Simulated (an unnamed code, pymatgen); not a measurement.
**LiAgBr3: calculated diffraction lines**

Space group Cm (no. 8), a = 7.6593 Å, b = 7.3724 Å, c = 5.3107 Å, β = 92.81°.

| site | atom | x | y | z |
| --- | --- | --- | --- | --- |
| 2a | Ag | 0.4686 | 0 | 0.5236 |
| 4b | Br | 0.7129 | 0.7459 | 0.5328 |
| 2a | Br | 0.4598 | 0 | 0.0253 |
| 2a | Li | 0.1462 | 0 | 0.8486 |

The structure is made up (other elements in a known structure type) and was relaxed with DFT (PBEsol) in that symmetry; it need not be stable.

Q: Which lines appear with X-rays of λ = 1 Å between 2° and 20°, and how strong are they (lines of intensity 0.5 or more; isotropic B of 0.97 Å² (Ag), 1.44 Å² (Br) and 2.37 Å² (Li))?

| 2θ (°) | d (Å) | I | hkl |
| --- | --- | --- | --- |
| 10.809 | 5.3085 | 100.0 | 110 |
| 10.818 | 5.3043 | 49.9 | 001 |
| 15.051 | 3.8177 | 0.9 | 1 1 -1 |
| 15.575 | 3.6900 | 1.5 | 111 |
| 15.591 | 3.6862 | 0.7 | 020 |
| 18.108 | 3.1773 | 6.3 | 2 0 -1 |
| 18.979 | 3.0328 | 6.0 | 201 |
| 19.015 | 3.0270 | 11.9 | 021 |

The strongest lines are 110 at 10.81°, 001 at 10.82° and 021 at 19.02°. Calculated with pymatgen: kinematic powder X-ray diffraction, neutral independent atoms without anomalous dispersion, Lorentz-polarisation factor of an unpolarised beam without monochromator.

Intensity goes as |F|² × multiplicity × Lorentz-polarisation factor, with F = Σ f exp(−B s²) × Σ exp 2πi(hx + ky + lz) over the elements, s = sin θ/λ (f in electrons):

| hkl | s (Å⁻¹) | Ag: f·T × phase sum | Br: f·T × phase sum | Li: f·T × phase sum | abs F | m | LP | I |
| --- | --- | --- | --- | --- | --- | --- | --- | --- |
| 110 | 0.094 | 43.87 × (-1.96+0.39i) | 32.28 × (-1.91+0.60i) | 2.22 × (1.21+1.59i) | 150.5 | 4 | 222.5 | 100.0 |
| 020 | 0.136 | 41.26 × (2.00) | 29.98 × (-1.99) | 1.89 × (2.00) | 26.5 | 2 | 105.8 | 0.7 |
| 001 | 0.094 | 43.87 × (-1.98-0.30i) | 32.28 × (-1.94-0.50i) | 2.22 × (1.16-1.63i) | 150.5 | 2 | 222.1 | 49.9 |

For 110, |F| is 53 % of what all atoms in phase would give; for 020 it is 10 %.

Wall times of the underlying runs (LiAgBr3), all on 4 threads of Intel Xeon Platinum 8488C (Sapphire Rapids), shared host:

| program | run | level | atoms | k-mesh | cutoff | wall time |
| --- | --- | --- | --- | --- | --- | --- |
| pymatgen | X-ray powder pattern | – | – | – | – | 1.5 s |
| unnamed code | cell relaxation | PBEsol | 5 | 5×5×5 | 420 eV | 26 s |

[A formula made up here can match a known compound.]
